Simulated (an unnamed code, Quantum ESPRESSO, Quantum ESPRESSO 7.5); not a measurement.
# V(110), 4 layers, one monolayer of Li on longbridge sites against a metal electrode

Aim: potential against charge for V(110), 4 layers, one monolayer of Li on longbridge sites facing a metal electrode, and the capacitance that follows.

Program: Quantum ESPRESSO 7.5. Level of theory: plane-wave DFT, PBE, GBRV ultrasoft pseudopotentials (geometry by the unnamed code with PAW datasets; geometry under PBE). Results are calculated unless marked as measured.

**1. Starting point**

The cell holds 5 atoms: 4 V and 1 Li. Cell: a = 2.615 Å, b = 2.615 Å, c = 24.406 Å, α = 90.0°, β = 90.0°, γ = 70.5°. It derives from V. Vacuum lies along c.

As a file:

```cif
data_structure
_symmetry_space_group_name_H-M 'P 1'
_symmetry_Int_Tables_number 1
_cell_length_a 2.6154
_cell_length_b 2.6154
_cell_length_c 24.4064
_cell_angle_alpha 90.000
_cell_angle_beta 90.000
_cell_angle_gamma 70.529
_cell_volume 157.40
loop_
_atom_site_label
_atom_site_type_symbol
_atom_site_fract_x
_atom_site_fract_y
_atom_site_fract_z
_atom_site_occupancy
V1 V 0.00000 0.00000 0.31959 1
V2 V 0.50000 0.50000 0.40708 1
V3 V 0.00000 0.00000 0.49458 1
V4 V 0.50000 0.50000 0.58208 1
Li5 Li 0.00000 0.00000 0.67917 1
```

This run has no spin polarisation, although V can carry a moment. A spin-polarised state was not tried and may lie lower.

**2. Geometry from the unnamed code**

A relaxation in the unnamed code fixes the structure of this slab for the runs on it.

File input.yaml:

```yaml
crystal:
  lattice:
    - [2.1354624792, -1.51, 0.0]
    - [2.1354624792, 1.51, 0.0]
    - [0.0, 0.0, 24.4063874376]
  atoms:
    - { symbol: V, position: [0.0, 0.0, 0.3195884692] }
    - { symbol: V, position: [0.5, 0.5, 0.4070845185] }
    - { symbol: V, position: [0.0, 0.0, 0.4945805679] }
    - { symbol: V, position: [0.5, 0.5, 0.5820766172] }
    - { symbol: Li, position: [0.0, 0.0, 0.6791745644] }
kpoints:
  mp_grid: { grid: [12, 12, 1] }
hamiltonian:
  xc: pbe
scf:
  occupations: { method: fermi_dirac, width: 0.1 }
  convergence: { dr2_threshold: 1.0e-08 }
efield:
  axis: 3
  dipole_correction: true
  ramp_position: 0.97
  ramp_width: 0.04
relax:
  f_tol: 0.01
  constraints: [{ sites: [0, 1] }]
output:
  write_potential: true
  write_density: true
  volumetric_format: npy
```

Started as:

```
$ dft run input.yaml --threads 4 --pin off --max-ram 8192MiB --backend cpu --events-out ev --progress --plain --runs-dir out
```

Numbers of over 12 decimals in the logs are rounded to 6 here.

The log of the run:

```text
Engine: dft, aarch64-unknown-linux-gnu
Pseudopotentials: kind: paw
Pseudopotential: V, paw, valence charge 13, recommended cutoff 420 eV (normal), V.paw
Pseudopotential: Li, paw, valence charge 3, recommended cutoff 420 eV (normal), Li.paw
Functional definition: PBE
  parameter kappa = 0.804
  parameter beta = 0.066725
  exchange = pbe_x(kappa = kappa, mu = beta*pi^2/3)
  correlation = pbe_c(beta = beta)
Crystal: 5 atoms, lattice volume = 157.399 Å³
Basis set: ecut = 420 eV, 3051 PW (Γ), exchange–correlation on 36×36×360 points (8 copies of the dense FFT grid, shifted against one another)
Bands: 33, of which v1, the nominal top of the filled ones, is band 28 counted from 1 (27 counted from 0)
Symmetry: 4 space group operations
Space group: Cmm2 (ITA 35), of the structure as read, at distance tolerance 5.4e-5 Å
k-points: 43 of 144
Non-local potential: V, projectors of the file, l = 0: 3, l = 1: 2, l = 2: 3, l = 3: 1
Non-local potential: Li, projectors of the file, l = 0: 3, l = 1: 2, l = 2: 1
PAW form: soft (Blöchl's): semilocal exchange-correlation on the pseudo side does not see the compensation charge
PAW one-centre angular grid: V, 590 points (default); XC on 64 Gauss nodes
PAW one-centre angular grid: Li, 110 points (default); XC on 64 Gauss nodes
Initial density: superposition of atomic densities (neutral atoms: chi_scale 0, normalization atom), corrected by the library's trained network
Initial wavefunctions: pseudopotential atomic-orbital guess
Functional: x = pbe(κ = 0.804, μ = 0.219515), c = pbe(β = 0.066725)
SCF iter   1: F=—  HF=-11852.745030 eV  |F-HF|=—  |Δ(HF+E_count)|=         —  Δρ=1.60e-2  dr2=8.51e0  ethr=1.77e-3  p=0.060 e·Å  D=6.92e-2 V/Å  ΔV_dip=-1.69 eV  dr2_dipole=5.24e0  V_vac-E_F(+/−)=3.28/4.97 eV  ⟨swp⟩=8.3  Hψ=6316  notcnv=0
efield: sawtooth ramp at fractional position 0.9700 (set: `efield.ramp_position`, or a place that a band, a saddle search or an elastic batch's reference lends), width 0.0400; the density the first Hamiltonian is built on has a dipole p = 0.060 e·Å; the dipole correction subtracts the counter field D = 6.92e-2 V/Å, which shifts the + side's vacuum level by -1.69 eV against the − side's; the planar-averaged density in the ramp window peaks in size at 8.6e-5 e/Å³
preconditioner: auto → LDOS  [metal: Δε(μ)=0.021 eV  Ē_g=2.611 eV  σ=0.100 eV  W_gap=0.05  n_scr=16 (ndim 8)  ℏωp=13.6 eV  f_vac=0.499  D(μ)=8.26/eV (n_scr^D=88)  β→1.0]
SCF iter   2: F=—  HF=-11852.684785 eV  |F-HF|=—  |Δ(HF+E_count)|=   6.02e-2  Δρ=3.34e-3  dr2=3.65e-2  ethr=1.77e-3  p=0.039 e·Å  D=4.49e-2 V/Å  ΔV_dip=-1.10 eV  dr2_dipole=3.56e-3  V_vac-E_F(+/−)=3.67/4.77 eV  ⟨swp⟩=2.0  Hψ=1896  notcnv=0
SCF iter   3: F=—  HF=-11852.685887 eV  |F-HF|=—  |Δ(HF+E_count)|=   1.10e-3  Δρ=3.66e-3  dr2=2.68e-2  ethr=6.64e-5  p=0.039 e·Å  D=4.48e-2 V/Å  ΔV_dip=-1.09 eV  dr2_dipole=1.15e-3  V_vac-E_F(+/−)=3.73/4.82 eV  ⟨swp⟩=3.1  Hψ=3143  notcnv=0
SCF iter   4: F=—  HF=-11852.681000 eV  |F-HF|=—  |Δ(HF+E_count)|=   4.89e-3  Δρ=4.39e-4  dr2=6.10e-4  ethr=4.88e-5  p=0.037 e·Å  D=4.29e-2 V/Å  ΔV_dip=-1.05 eV  dr2_dipole=2.77e-5  V_vac-E_F(+/−)=3.73/4.78 eV  ⟨swp⟩=2.2  Hψ=2382  notcnv=0
SCF iter   5: F=—  HF=-11852.681083 eV  |F-HF|=—  |Δ(HF+E_count)|=   8.32e-5  Δρ=1.12e-4  dr2=1.37e-4  ethr=1.11e-6  p=0.037 e·Å  D=4.22e-2 V/Å  ΔV_dip=-1.03 eV  dr2_dipole=5.11e-8  V_vac-E_F(+/−)=3.75/4.78 eV  ⟨swp⟩=2.3  Hψ=1978  notcnv=0
SCF iter   6: F=—  HF=-11852.681102 eV  |F-HF|=—  |Δ(HF+E_count)|=   1.89e-5  Δρ=9.53e-5  dr2=3.38e-5  ethr=2.49e-7  p=0.036 e·Å  D=4.15e-2 V/Å  ΔV_dip=-1.01 eV  dr2_dipole=1.25e-8  V_vac-E_F(+/−)=3.77/4.78 eV  ⟨swp⟩=2.0  Hψ=1865  notcnv=0
SCF iter   7: F=—  HF=-11852.681041 eV  |F-HF|=—  |Δ(HF+E_count)|=   6.12e-5  Δρ=4.37e-5  dr2=1.12e-5  ethr=6.14e-8  p=0.036 e·Å  D=4.11e-2 V/Å  ΔV_dip=-1.00 eV  dr2_dipole=1.62e-6  V_vac-E_F(+/−)=3.78/4.78 eV  ⟨swp⟩=2.7  Hψ=2344  notcnv=0
SCF iter   8: F=—  HF=-11852.681048 eV  |F-HF|=—  |Δ(HF+E_count)|=   7.17e-6  Δρ=1.78e-5  dr2=2.80e-6  ethr=2.05e-8  p=0.036 e·Å  D=4.09e-2 V/Å  ΔV_dip=-1.00 eV  dr2_dipole=5.34e-7  V_vac-E_F(+/−)=3.78/4.78 eV  ⟨swp⟩=1.7  Hψ=1689  notcnv=0
SCF iter   9: F=—  HF=-11852.681040 eV  |F-HF|=—  |Δ(HF+E_count)|=   7.86e-6  Δρ=7.78e-6  dr2=6.03e-7  ethr=5.09e-9  p=0.035 e·Å  D=4.08e-2 V/Å  ΔV_dip=-1.00 eV  dr2_dipole=2.21e-7  V_vac-E_F(+/−)=3.79/4.78 eV  ⟨swp⟩=1.8  Hψ=1560  notcnv=0
SCF iter  10: F=—  HF=-11852.681040 eV  |F-HF|=—  |Δ(HF+E_count)|=   1.15e-7  Δρ=3.64e-6  dr2=1.33e-7  ethr=1.10e-9  p=0.035 e·Å  D=4.08e-2 V/Å  ΔV_dip=-0.99 eV  dr2_dipole=5.76e-8  V_vac-E_F(+/−)=3.79/4.78 eV  ⟨swp⟩=2.1  Hψ=1820  notcnv=0
SCF iter  11: F=-11852.681040 eV  HF=-11852.681040 eV  |F-HF|=2.36e-9  |Δ(HF+E_count)|=   9.48e-9  Δρ=8.49e-7  dr2=3.50e-9  ethr=1.82e-11  p=0.035 e·Å  D=4.07e-2 V/Å  ΔV_dip=-0.99 eV  dr2_dipole=2.84e-10  V_vac-E_F(+/−)=3.79/4.78 eV  ⟨swp⟩=9.2  Hψ=10250  notcnv=0
SCF 1 converged in 11 iterations: F = -11852.681040 eV  dr2 = 3.50e-9
  greatest PAW one-centre occupation: 1.000 electrons in one spin orbital (limit 2), on the Li atom at site 4 (counted from 0), in its partial waves of l = 0
relax step   1: F+E_penalty+E_count = -11852.68104006 eV  Δ(F+E_penalty+E_count) = +0.000e0 eV  max|allowed force component| = 3.862e-1 eV/Å  Δτ_max = 0.0000 Å  (11 SCF iters, accepted)
Initial density: handed on by an earlier stage of this run
Initial wavefunctions: those handed on with the density
SCF iter   1: F=—  HF=-11852.758074 eV  |F-HF|=—  |Δ(HF+E_count)|=         —  Δρ=1.20e-2  dr2=2.19e0  ethr=3.10e-3  p=0.035 e·Å  D=4.07e-2 V/Å  ΔV_dip=-0.99 eV  dr2_dipole=2.24e-1  V_vac-E_F(+/−)=3.83/4.82 eV  ⟨swp⟩=4.1  Hψ=3699  notcnv=0
efield: sawtooth ramp at fractional position 0.9700 (set: `efield.ramp_position`, or a place that a band, a saddle search or an elastic batch's reference lends), width 0.0400; the density the first Hamiltonian is built on has a dipole p = 0.035 e·Å; the dipole correction subtracts the counter field D = 4.07e-2 V/Å, which shifts the + side's vacuum level by -0.99 eV against the − side's; the planar-averaged density in the ramp window peaks in size at 8.1e-6 e/Å³
preconditioner: auto → LDOS  [metal: Δε(μ)=0.018 eV  Ē_g=2.669 eV  σ=0.100 eV  W_gap=0.04  n_scr=16 (ndim 8)  ℏωp=13.6 eV  f_vac=0.500  D(μ)=7.34/eV (n_scr^D=66)  β→1.0]
SCF iter   2: F=—  HF=-11852.711704 eV  |F-HF|=—  |Δ(HF+E_count)|=   4.64e-2  Δρ=3.03e-3  dr2=6.61e-2  ethr=3.10e-3  p=0.037 e·Å  D=4.22e-2 V/Å  ΔV_dip=-1.03 eV  dr2_dipole=1.02e-2  V_vac-E_F(+/−)=3.75/4.78 eV  ⟨swp⟩=1.0  Hψ=1765  notcnv=0
[...]
SCF iter   6: F=—  HF=-11852.714878 eV  |F-HF|=—  |Δ(HF+E_count)|=   7.38e-6  Δρ=3.95e-5  dr2=6.29e-6  ethr=2.23e-7  p=0.036 e·Å  D=4.12e-2 V/Å  ΔV_dip=-1.01 eV  dr2_dipole=7.90e-7  V_vac-E_F(+/−)=3.79/4.79 eV  ⟨swp⟩=2.1  Hψ=1970  notcnv=0
SCF iter   7: F=—  HF=-11852.714817 eV  |F-HF|=—  |Δ(HF+E_count)|=   6.03e-5  Δρ=1.53e-5  dr2=1.28e-6  ethr=1.14e-8  p=0.036 e·Å  D=4.11e-2 V/Å  ΔV_dip=-1.00 eV  dr2_dipole=3.64e-7  V_vac-E_F(+/−)=3.79/4.79 eV  ⟨swp⟩=2.2  Hψ=2046  notcnv=0
SCF iter   8: F=—  HF=-11852.714818 eV  |F-HF|=—  |Δ(HF+E_count)|=   2.98e-7  Δρ=6.27e-6  dr2=3.90e-7  ethr=2.33e-9  p=0.036 e·Å  D=4.11e-2 V/Å  ΔV_dip=-1.00 eV  dr2_dipole=5.07e-8  V_vac-E_F(+/−)=3.79/4.79 eV  ⟨swp⟩=2.1  Hψ=1943  notcnv=0
SCF iter   9: F=—  HF=-11852.714818 eV  |F-HF|=—  |Δ(HF+E_count)|=   2.32e-8  Δρ=1.97e-6  dr2=2.79e-8  ethr=7.09e-10  p=0.036 e·Å  D=4.10e-2 V/Å  ΔV_dip=-1.00 eV  dr2_dipole=1.23e-10  V_vac-E_F(+/−)=3.79/4.79 eV  ⟨swp⟩=2.0  Hψ=1842  notcnv=0
SCF iter  10: F=-11852.714818 eV  HF=-11852.714818 eV  |F-HF|=1.27e-11  |Δ(HF+E_count)|=   1.19e-8  Δρ=1.20e-6  dr2=4.26e-9  ethr=1.82e-11  p=0.036 e·Å  D=4.10e-2 V/Å  ΔV_dip=-1.00 eV  dr2_dipole=1.23e-9  V_vac-E_F(+/−)=3.79/4.79 eV  ⟨swp⟩=10.3  Hψ=9657  notcnv=0
SCF 3 converged in 10 iterations: F = -11852.714818 eV  dr2 = 4.26e-9
relax step   3: F+E_penalty+E_count = -11852.71481771 eV  Δ(F+E_penalty+E_count) = -6.051e-3 eV  max|allowed force component| = 2.745e-2 eV/Å  Δτ_max = 0.0967 Å  (10 SCF iters, accepted)
[...]
relax step   4: F+E_penalty+E_count = -11852.71514889 eV  Δ(F+E_penalty+E_count) = -3.312e-4 eV  max|allowed force component| = 1.981e-2 eV/Å  Δτ_max = 0.0355 Å  (8 SCF iters, accepted)
SCF iter   1: F=—  HF=-11852.715416 eV  |F-HF|=—  |Δ(HF+E_count)|=         —  Δρ=6.78e-4  dr2=7.10e-3  ethr=4.41e-5  p=0.035 e·Å  D=4.00e-2 V/Å  ΔV_dip=-0.98 eV  dr2_dipole=1.66e-3  V_vac-E_F(+/−)=3.82/4.80 eV  ⟨swp⟩=1.6  Hψ=2158  notcnv=0
efield: sawtooth ramp at fractional position 0.9700 (set: `efield.ramp_position`, or a place that a band, a saddle search or an elastic batch's reference lends), width 0.0400; the density the first Hamiltonian is built on has a dipole p = 0.035 e·Å; the dipole correction subtracts the counter field D = 4.00e-2 V/Å, which shifts the + side's vacuum level by -0.98 eV against the − side's; the planar-averaged density in the ramp window peaks in size at 5.2e-6 e/Å³
preconditioner: auto → LDOS  [metal: Δε(μ)=0.008 eV  Ē_g=2.663 eV  σ=0.100 eV  W_gap=0.02  n_scr=16 (ndim 8)  ℏωp=13.6 eV  f_vac=0.503  D(μ)=7.70/eV (n_scr^D=72)  β→1.0]
SCF iter   2: F=—  HF=-11852.715303 eV  |F-HF|=—  |Δ(HF+E_count)|=   1.13e-4  Δρ=1.92e-4  dr2=4.56e-4  ethr=1.29e-5  p=0.035 e·Å  D=4.01e-2 V/Å  ΔV_dip=-0.98 eV  dr2_dipole=1.05e-4  V_vac-E_F(+/−)=3.81/4.79 eV  ⟨swp⟩=1.0  Hψ=1763  notcnv=0
SCF iter   3: F=—  HF=-11852.715288 eV  |F-HF|=—  |Δ(HF+E_count)|=   1.52e-5  Δρ=9.97e-5  dr2=4.43e-5  ethr=8.29e-7  p=0.035 e·Å  D=4.02e-2 V/Å  ΔV_dip=-0.98 eV  dr2_dipole=1.80e-6  V_vac-E_F(+/−)=3.81/4.79 eV  ⟨swp⟩=2.1  Hψ=1944  notcnv=0
SCF iter   4: F=—  HF=-11852.715227 eV  |F-HF|=—  |Δ(HF+E_count)|=   6.05e-5  Δρ=3.64e-5  dr2=7.44e-6  ethr=8.06e-8  p=0.035 e·Å  D=4.02e-2 V/Å  ΔV_dip=-0.98 eV  dr2_dipole=2.44e-8  V_vac-E_F(+/−)=3.81/4.79 eV  ⟨swp⟩=2.6  Hψ=2407  notcnv=0
SCF iter   5: F=—  HF=-11852.715219 eV  |F-HF|=—  |Δ(HF+E_count)|=   8.78e-6  Δρ=1.29e-5  dr2=8.66e-7  ethr=1.35e-8  p=0.035 e·Å  D=4.03e-2 V/Å  ΔV_dip=-0.98 eV  dr2_dipole=2.48e-8  V_vac-E_F(+/−)=3.81/4.79 eV  ⟨swp⟩=1.9  Hψ=1739  notcnv=0
SCF iter   6: F=—  HF=-11852.715219 eV  |F-HF|=—  |Δ(HF+E_count)|=   1.25e-7  Δρ=2.47e-6  dr2=3.45e-8  ethr=1.58e-9  p=0.035 e·Å  D=4.03e-2 V/Å  ΔV_dip=-0.98 eV  dr2_dipole=2.12e-8  V_vac-E_F(+/−)=3.81/4.79 eV  ⟨swp⟩=2.0  Hψ=1766  notcnv=0
SCF iter   7: F=-11852.715219 eV  HF=-11852.715219 eV  |F-HF|=2.51e-10  |Δ(HF+E_count)|=   2.51e-8  Δρ=8.81e-7  dr2=5.60e-9  ethr=1.82e-11  p=0.035 e·Å  D=4.03e-2 V/Å  ΔV_dip=-0.98 eV  dr2_dipole=2.95e-10  V_vac-E_F(+/−)=3.81/4.79 eV  ⟨swp⟩=10.1  Hψ=9451  notcnv=0
SCF 5 converged in 7 iterations: F = -11852.715219 eV  dr2 = 5.60e-9
relax step   5: F+E_penalty+E_count = -11852.71521884 eV  Δ(F+E_penalty+E_count) = -6.995e-5 eV  max|allowed force component| = 6.315e-4 eV/Å  Δτ_max = 0.0068 Å  (7 SCF iters, accepted)
NSCF: frozen V_eff on 43 k-points
the band table was solved once a step of the walk had ended and its energy, with any forces and stress, was formed, with the checks that follow a solve (6968 applications of the Hamiltonian). They found nothing against the state; the energy, forces and stress were not computed again (output.eigenvalues in the input reference)
WARN: The output density's exchange-correlation potential varies sharply where the density is thin. Do not read a vacuum level from v_tot or v_xc, or from such a field of the output density. On a cell that repeats whose density bears no net charge and no dipole along the vacuum's axis use v_es (v_loc + v_h of the components); under efield.dipole_correction with no amplitude use v_es + v_field, which holds any externa [...]
SCF converged after 7 iterations
Free energy (F): -11852.715219 eV
Harris-Foulkes:  -11852.715219 eV  (|F-HF|=2.51e-10)
Internal energy: -11852.462985 eV  (E = F + TS)
E sigma→0 (E₀):  -11852.589102 eV
Entropy (-TS):   -0.252233 eV (-50.447 meV/atom)
Fermi energy:    3.640330 eV
Dipole field:    D = 0.040266 V/Å  (p = 0.035025 e·Å, saw-weighted, corrected)
Work function:   Φ+ = 3.8106 eV   Φ− = 4.7933 eV
Levels:          The Fermi level and band energies are counted from a zero that moves with the ramp; work functions are not
--- Per-component energies (eV) ---
  E_band       = -1335.334310
  E_kinetic    = 1363.577209
  E_local      = -72981.629693  (includes V_loc(G=0)·N_el)
  E_nonlocal   = -212.985083
  E_hartree    = 35985.238234
  E_xc         = -529.657410
  E_vxc        = -671.450333  (∫ρ·V_xc dr)
  E_paw        = -4472.726634  (= ΣΔE_a)
  E_vpaw       = -804.903995  (= ΣTr[D̂ρ^β])
  E_aug_tail   = 0.001072  (compensation charges beyond the density's cutoff)
  E_efield     = 0.000705  (sawtooth field / dipole correction)
  E_vefield    = 1.580889  (∫n·V_field dr)
  E_ewald      = 28995.718614
  E_smearing   = -0.252233  (= −TS)
  E_closure    = -0.000000  (closes the sum)
  Σ components = -11852.715219   (vs F -11852.715219, Δ=0.00e0)
--- Forces (eV/Å), atoms counted from 1 ---
  atom   1  V      0.00000000     0.00000000     0.53762596
  atom   2  V     -0.00000000     0.00000000    -0.53698317
  atom   3  V     -0.00000000     0.00000000    -0.00005535
  atom   4  V      0.00000000     0.00000000     0.00006279
  atom   5  Li    -0.00000000     0.00000000    -0.00063154
  max |Σ_I F_I| component: 1.87e-5 eV/Å
--- Band table (eV; the first three rows and the last of 43) ---
  k-point 0: bands = [... 24 lower, 3.2494, 3.3949, 3.3992, 3.9017, 3.9136, 4.0857, 4.0986, 4.8494, ... 1 higher]
  k-point 1: bands = [... 24 lower, 3.2572, 3.3810, 3.4430, 3.7430, 3.8883, 4.0513, 4.1589, 4.4789, ... 1 higher]
  k-point 2: bands = [... 24 lower, 3.1660, 3.3600, 3.3950, 3.5086, 3.6590, 3.8571, 4.3572, 4.4301, ... 1 higher]
  k-point 42: bands = [... 24 lower, 2.8411, 3.6360, 4.3403, 5.0487, 5.1613, 5.4100, 5.5846, 5.7793, ... 1 higher]
--- Relaxed structure (5 steps of the walk, 5 accepted, 0 SCFs on fresh bases) ---
  F+E_penalty+E_count = -11852.71521884 eV   max|allowed force component| = 6.315e-4 eV/Å
  atoms:
    - { symbol: V, position: [0.0, 0.0, 0.3195884692] }
    - { symbol: V, position: [0.500000, 0.500000, 0.407085] }
    - { symbol: V, position: [-1.7041756001182217e-18, -1.7041756001182217e-18, 0.492790] }
    - { symbol: V, position: [0.500000, 0.500000, 0.574844] }
    - { symbol: Li, position: [-6.5724019295187105e-18, -6.5724019295187105e-18, 0.672268] }
```

Wall time 54 s (4 threads of Arm Neoverse N1, shared host); peak memory 0.53 GiB.

The steps of the relaxation:

```tsv
step	energy less that of the first step (eV)	largest force component (eV/Å)
1	0.0000	0.3862
2	-0.0277	0.1819
3	-0.0338	0.0275
4	-0.0341	0.0198
5	-0.0342	0.0006
```

Forces are held to the 4 operations that the run works with; a distortion that breaks them can't arise in this run.

The atoms that moved most (Å):

```tsv
atom	dx	dy	dz	length
V4	0.000	0.000	-0.177	0.177
Li5	0.000	0.000	-0.169	0.169
V3	0.000	0.000	-0.044	0.044
```

Final coordinates:

```xyz
5
Lattice="2.1355 -1.5100 0.0000 2.1355 1.5100 0.0000 0.0000 0.0000 24.4064" Properties=species:S:1:pos:R:3
V     0.0000    0.0000    7.8000
V     2.1355    0.0000    9.9355
V     0.0000    0.0000   12.0272
V     2.1355    0.0000   14.0299
Li    0.0000    0.0000   16.4076
```

The relaxation lowers the energy by 7 meV an atom. Held were the atoms numbered 1 and 2; the forces quoted are those on the free ones.

Read from the output:

| Property | Result |
| --- | --- |
| free energy | -11852.7152 eV |
| energy at zero smearing | -11852.5891 eV |
| smearing term TS | 0.2522 eV |
| Fermi energy | 3.640 eV |
| symmetry operations | 4 |
| work function of the upper face | 3.811 eV |
| work function of the lower face | 4.793 eV |
| dipole along the normal | 0.03503 e·Å |

(Continued in part 2 of 6.)

[Logs are printed without paths, hosts, clocks, repeated set-up lines and the standing remarks that a program may print on its own settings, such as how far it seeks lower states.]

[Hosts, paths, dates, database ids (printed as entryN), source tags and the programs' standing remarks are cut or masked in the printed files.]

[Maps of the electrostatic potential energy from the unnamed code leave out the sawtooth potential of an applied field or a dipole correction, so their vacuum need not be flat; planar profiles and work functions include it.]
